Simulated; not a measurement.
Computed results, one entry a study.

```cif
data_pbses
_symmetry_space_group_name_H-M 'P 1'
_symmetry_Int_Tables_number 1
_cell_length_a 3.8778
_cell_length_b 3.8778
_cell_length_c 21.2360
_cell_angle_alpha 90.000
_cell_angle_beta 90.000
_cell_angle_gamma 120.000
_cell_volume 276.54
loop_
_atom_site_label
_atom_site_type_symbol
_atom_site_fract_x
_atom_site_fract_y
_atom_site_fract_z
_atom_site_occupancy
Se1 Se 0.66667 0.33333 0.42381 1
Pb2 Pb 0.00000 0.00000 0.50391 1
S3 S 0.33333 0.66667 0.57619 1
_calc_subject '1T-PbSSe monolayer in a perpendicular field'
_calc_method 'plane-wave DFT, PBE-D3(BJ), built-in PAW (and 3 further levels or steps)'
_calc_program 'unnamed code'
_calc_settings_of_one_run 'cutoff 420 eV, 18×18×1 k-mesh, smearing width 0.02585 eV, 1 layers, stack 1T-PbSSe monolayer, PAW set soft 2'
_calc_cost '11 runs, 6.6 min in all on 2 threads of Arm Neoverse V1, shared host (the runs of this entry)'
_calc_notes 'The program’s warnings: xc potential rough in thin density. Semilocal functionals give gaps that are too small, and excitons are not included. The field series itself is without spin-orbit coupling.'
_calc_gap_without_field '0.187 eV'
_calc_ionisation_energy_upper_face '6.31 eV'
_calc_electron_affinity_upper_face '6.12 eV'
_calc_step_between_the_vacuum_levels '0.358 eV'
_calc_equivalent_conductor_thickness_atoms_held '5.23 Å'
_calc_largest_split_over_2k_that_stays_linear_in_k_at_0p3_v_a '0.461 eV Å'
```

[Logs are printed without paths, hosts, clocks, repeated set-up lines and the standing remarks that a program may print on its own settings, such as how far it seeks lower states.]

[Hosts, paths, dates, database ids (printed as entryN), source tags and the programs' standing remarks are cut or masked in the printed files.]

[Maps of the electrostatic potential energy from the program leave out the sawtooth potential of an applied field or a dipole correction, so their vacuum need not be flat; planar profiles and work functions include it.]
